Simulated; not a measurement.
Entries from a set of simulations; values are calculated unless marked as measured.

```cif
data_pd15i
_symmetry_space_group_name_H-M 'P 1'
_symmetry_Int_Tables_number 1
_cell_length_a 11.6700
_cell_length_b 2.7506
_cell_length_c 24.0385
_cell_angle_alpha 90.000
_cell_angle_beta 90.000
_cell_angle_gamma 90.000
_cell_volume 771.64
loop_
_atom_site_label
_atom_site_type_symbol
_atom_site_fract_x
_atom_site_fract_y
_atom_site_fract_z
_atom_site_occupancy
Pd1 Pd 0.00000 0.00000 0.35360 1
Pd2 Pd 0.33333 0.00000 0.35360 1
Pd3 Pd 0.66667 0.00000 0.35360 1
Pd4 Pd 0.16667 0.50000 0.41081 1
Pd5 Pd 0.50000 0.50000 0.41081 1
Pd6 Pd 0.83333 0.50000 0.41081 1
Pd7 Pd 0.99791 0.00000 0.46974 1
Pd8 Pd 0.33543 0.00000 0.46974 1
Pd9 Pd 0.66667 0.00000 0.47063 1
Pd10 Pd 0.16667 0.50000 0.52662 1
Pd11 Pd 0.49590 0.50000 0.53224 1
Pd12 Pd 0.83743 0.50000 0.53224 1
Pd13 Pd 0.00436 0.00000 0.58908 1
Pd14 Pd 0.32897 0.00000 0.58908 1
Pd15 Pd 0.66667 0.00000 0.58395 1
I16 I 0.16667 0.50000 0.66405 1
_calc_subject 'Simulated STM of Pd(110)-(1x3)-I, hollow site'
_calc_method 'plane-wave DFT, PBE, built-in PAW; Tersoff-Hamann images (and 3 further levels or steps)'
_calc_program 'unnamed code'
_calc_settings_of_one_run 'cutoff 420 eV, 6×22×1 k-mesh, Fermi-Dirac occupations, smearing width 0.05 eV, surface Pd(110)-(1x3)-I, hollow site, biases (-0.1, -0.5, -1, 0.1, 0.5, 1) V, heights (2.5, 4) Å, PAW set soft 2'
_calc_cost '6 runs, 37 min in all on 4 threads of Arm Neoverse V1, shared host (the runs of this entry)'
_calc_notes 'The program’s warnings: xc potential rough in thin density. Windows of 0.1 eV or less hold few states of the mesh, so their images are sensitive to sampling. The in-plane cell was held at the value typed in, not relaxed. Spin-orbit coupling is left out, which matters for the bands of elements this heavy.'
_calc_work_function '4.39 eV'
_calc_filled_states_sample_bias_minus_0p1_v_setpoint_the_mean_density_at_4_a 'corrugation 2.2 Å, highest over I'
_calc_filled_states_sample_bias_minus_0p5_v_setpoint_the_mean_density_at_4_a 'corrugation 1.9 Å, highest over I'
_calc_filled_states_sample_bias_minus_1_v_setpoint_the_mean_density_at_4_a 'corrugation 1.8 Å, highest over I'
_calc_empty_states_sample_bias_plus_0p1_v_setpoint_the_mean_density_at_4_a 'corrugation 2.1 Å, highest over I'
_calc_empty_states_sample_bias_plus_0p5_v_setpoint_the_mean_density_at_4_a 'corrugation 1.5 Å, highest over I'
_calc_empty_states_sample_bias_plus_1_v_setpoint_the_mean_density_at_4_a 'corrugation 1.3 Å, highest over I'
```

[Logs are printed without paths, hosts, clocks, repeated set-up lines and the standing remarks that a program may print on its own settings, such as how far it seeks lower states.]

[Hosts, paths, dates, database ids (printed as entryN), source tags and the programs' standing remarks are cut or masked in the printed files.]
